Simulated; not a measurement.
# Offsets and T(E) for GaN/AlN, part 5 of 5

Aim: the band alignment of GaN/AlN and what a thin layer of the second crystal passes. The lead is GaN zinc blende(001) and the layer set into it AlN zinc blende(001), on a common net of side 3.111 Å (-3.3 % and +0.0 % against typed lattice constants near PBE's). Layer spacings come from each crystal relaxed along the normal on that net, and the joins take bond lengths estimated from both crystals. The first steps treat the bulk crystals alone. LDA has lattice constants of its own, so the true strain differs. A measured valence offset exists (0.60 eV, GaN higher) and is compared at the end.

LDA DFT, plane waves, PAW files (the session's first sound run).

So far. Step 14 (T(E) with relaxed joins, stack GaN 16 / AlN 10, barrier …): At the listed wavevectors the lead's channels close after +0.04 eV and open again at +2.14 eV (grid energies). At +2.34 eV, 0.2 eV over the upper of these grid energies, the mean transmission is 0.0096, and at -0.16 eV it is 0.031. In the worse lead the potential repeats within 0.2 meV, which the program lets pass. Step 15 (Band offsets on the relaxed joins): The valence offset is -0.79 eV.

## (16) A repeat with changed settings

This step: LDA DFT, plane waves, PAW files; ballistic transmission by layer matching, the first crystal as both leads; changed: hamiltonian.pseudopotentials = {"kind": "paw", "source": "dft"}.

System of this step: GaN (16) / AlN (2). The cell holds 18 atoms: 9 N, 8 Ga and 1 Al. Cell: a = 3.111 Å, b = 3.111 Å, c = 20.321 Å, α = 85.6°, β = 85.6°, γ = 90.0°. Regions: 0: GaN, 16 atoms (8 N and 8 Ga); 1: AlN, 2 atoms (1 N and 1 Al). The structure's axis is c.

This run repeats an earlier one, its twin (the barrier run, GaN 16 / AlN 2), with two settings changed (hamiltonian.pseudopotentials.kind, hamiltonian.pseudopotentials.source; files written aside). It is meant to test how much rests on the atomic datasets. Where the input is shown as a difference, that is against the step before, not the twin.

Contents of input.yaml:

```yaml
crystal:
  lattice:
    - [3.111, 0.0, 0.0]
    - [0.0, 3.111, 0.0]
    - [1.5555, 1.5555, 20.2011651742]
  atoms:
    - { symbol: "N", position: [0.5, 0.0, 0.0] }
    - { symbol: Ga, position: [0.4720587479, 0.4720587479, 0.0558825042] }
    - { symbol: "N", position: [-0.0558825042, 0.4441174958, 0.1117650083] }
    - { symbol: Ga, position: [-0.0838237562, -0.0838237562, 0.1676475125] }
    - { symbol: "N", position: [0.3882349917, -0.1117650083, 0.2235300166] }
    - { symbol: Ga, position: [0.3602937396, 0.3602937396, 0.2794125208] }
    - { symbol: "N", position: [-0.1676475125, 0.3323524875, 0.3352950249] }
    - { symbol: Ga, position: [-0.1955887645, -0.1955887645, 0.3911775291] }
    - { symbol: "N", position: [0.2764699834, -0.2235300166, 0.4470600332] }
    - { symbol: Ga, position: [0.2485287313, 0.2485287313, 0.5029425374] }
    - { symbol: "N", position: [-0.2794125208, 0.2205874792, 0.5588250415] }
    - { symbol: Ga, position: [-0.3073537728, -0.3073537728, 0.6147075457] }
    - { symbol: "N", position: [0.1647049751, -0.3352950249, 0.6705900498] }
    - { symbol: Ga, position: [0.136763723, 0.136763723, 0.726472554] }
    - { symbol: "N", position: [-0.3911775291, 0.1088224709, 0.7823550581] }
    - { symbol: Ga, position: [-0.4191187811, -0.4191187811, 0.8382375623] }
    - { symbol: "N", position: [0.0534581068, -0.4465418932, 0.8930837864] }
    - { symbol: Al, position: [0.0269942496, 0.0269942496, 0.9460115007] }
kpoints:
  mp_grid: { grid: [8, 8, 1] }
scf:
  occupations: { method: fixed }
  max_iter: 120
hamiltonian:
  xc: lda
  pseudopotentials: { kind: paw, source: dft }
output:
  eigenvalues: true
  transmission:
    leads: [[7, 9]]
    kpoints: [[0.0, 0.0]]
    e_range: [-1.5, 4.0]
    de: 0.07
  write_potential: true
  write_density: true
  volumetric_format: npy
```

The run is started by

```sh
$ dft run input.yaml --threads 4 --pin off --max-ram 10240MiB --backend cpu --events-out ev --progress --plain --runs-dir out
```

Numbers of over 12 decimals in the logs are rounded to 6 here.

The log of the run:

```text
[...]
Crystal: 18 atoms, lattice volume = 195.513 Å³
Basis set: ecut = 1020 eV, 14381 PW (Γ)
Bands: 135, of which v1, the nominal top of the filled ones, is band 112 counted from 1 (111 counted from 0)
Symmetry: 1 space group operations
k-points: 34 of 64 (time reversal used)
[...]
SCF iter   1: F=—  HF=-72493.172562 eV  |F-HF|=—  |Δ(HF+E_count)|=         —  Δρ=9.88e-2  dr2=1.91e1  ethr=3.10e-3  ⟨swp⟩=5.2  Hψ=17230  notcnv=0  defer=593
[...]
SCF iter   9: F=-72487.944414 eV  HF=-72487.944414 eV  |F-HF|=6.36e-9  |Δ(HF+E_count)|=   1.06e-7  Δρ=5.88e-6  dr2=5.30e-8  ethr=4.46e-11  ⟨swp⟩=12.0  Hψ=27656  notcnv=0
SCF 1 converged in 9 iterations: F = -72487.944414 eV  dr2 = 5.30e-8
[...]
transmission: 5 of 45 steps passed
transmission: 13 of 45 steps passed
[...]
transmission: 45 of 45 steps passed
SCF converged after 9 iterations
Free energy (F): -72487.944414 eV
[...]
Internal energy: -72487.944414 eV  (E = F + TS)
E sigma→0 (E₀):  -72487.944414 eV
Fermi energy:    11.235894 eV
[...]
--- Band table (eV; the first three rows and the last of 34) ---
  k-point 0: bands = [... 108 lower, 10.9068, 11.0794, 11.2347, 11.2359, 13.3997, 14.4136, 14.6177, 14.6709, ... 19 higher]
  k-point 1: bands = [... 108 lower, 10.8641, 10.8999, 10.9330, 11.1942, 14.2253, 14.8241, 15.0182, 15.1892, ... 19 higher]
  k-point 2: bands = [... 108 lower, 10.5751, 10.6512, 10.8467, 11.0478, 15.4448, 15.5209, 15.6886, 16.2144, ... 19 higher]
  k-point 33: bands = [... 108 lower, 8.2269, 8.2295, 8.3258, 8.3364, 14.3264, 14.5243, 14.7451, 15.3004, ... 19 higher]
--- Transmission ---
  basis      : 213 plane waves across, 45 finite elements along
  points     : 1, as listed
[...]
channels       : 0.000000e0 a spin
[...]
slowest decay  : 0.1607 /Å at (0.0000, 0.0000)
  junction   : crystal 0 to crystal 0, 9.21 to 27.15 Å
    transmission   : 0.000000e0 a spin
[...]
```

Elapsed: 2.2 min, on 4 threads of Intel Xeon Platinum 8488C (Sapphire Rapids), shared host; peak memory 3.8 GiB.

This step gave:

* free energy: -72487.9444 eV
* Fermi energy: 11.24 eV
* gap on the k-mesh: 2.164 eV
* potential step in the lower lead: 1.2 meV

One spin. The transmission, mean over the listed wavevectors by energy, zero at the highest filled level on the SCF mesh:

| energy (eV) | transmission, mean over the listed wavevectors |
| --- | --- |
| -1.50 | 2.19 |
| -1.36 | 2.15 |
| -1.22 | 2.11 |
| -1.08 | 2.07 |
| -0.94 | 2.01 |
| -0.73 | 1.91 |
| -0.59 | 1.82 |
| -0.45 | 1.69 |
| -0.31 | 1.50 |
| -0.17 | 1.17 |
| -0.03 | 0.298 |
| 0.11 | 0 |
| 0.25 | 0 |
| 0.39 | 0 |
| 0.60 | 0 |
| 0.74 | 0 |
| 0.88 | 0 |
| 1.02 | 0 |
| 1.16 | 0 |
| 1.30 | 0 |
| 1.44 | 0 |
| 1.58 | 0 |
| 1.72 | 0 |
| 1.86 | 0 |
| 2.07 | 0.116 |
| 2.21 | 0.605 |
| 2.35 | 0.729 |
| 2.49 | 0.785 |
| 2.63 | 0.816 |
| 2.77 | 0.835 |
| 2.91 | 0.843 |
| 3.05 | 0.836 |
| 3.19 | 0.751 |
| 3.40 | 0.963 |
| 3.54 | 1.46 |
| 3.68 | 1.66 |
| 3.82 | 1.76 |
| 3.96 | 1.81 |

The mean transmission between -1.50 and +3.96 eV is 0.839 against 0.837 in the twin: no change within 1 %, at 7.0 times the CPU time.

## (17) Results

| Item | Value |
| --- | --- |
| valence-band offset (barrier less lead) | -0.979 eV |
| conduction-band offset (barrier less lead) | 0.124 eV |
| valence-band offset, relaxed joins | -0.788 eV |
| conduction-band offset, relaxed joins | 0.315 eV |

**Reading.** On joins as laid the valence offset is -0.98 eV and the conduction offset +0.12 eV. The second crystal's gap straddles the lead's (type I), so it is a barrier for electrons and for holes. Relaxing the joins moves the cell's gap from 2.31 to 2.32 eV. The offsets join the lowest edges, whatever their valley, so carriers of one wavevector can meet a higher barrier. On relaxed joins the offsets are -0.79 and +0.31 eV, of the same type. Experiment puts the valence edge of GaN 0.60 ± 0.24 eV above that of AlN (photoemission on the polar wurtzite face, quoted from earlier work; Band offsets of non-polar A-plane GaN/AlN and AlN/GaN heterostructures measured by X-ray photoemission spectroscopy, 2014). This run gives +0.79 eV, within the stated uncertainty. Strain and layer thickness needn't match the sample's. A semilocal functional narrows gaps, and that error enters the offsets. The transmission is the mean over the listed wavevectors alone, without spin-orbit coupling.

[Logs are printed without paths, hosts, clocks, repeated set-up lines and the standing remarks that a program may print on its own settings, such as how far it seeks lower states.]

[Hosts, paths, dates, database ids (printed as entryN), source tags and the programs' standing remarks are cut or masked in the printed files.]
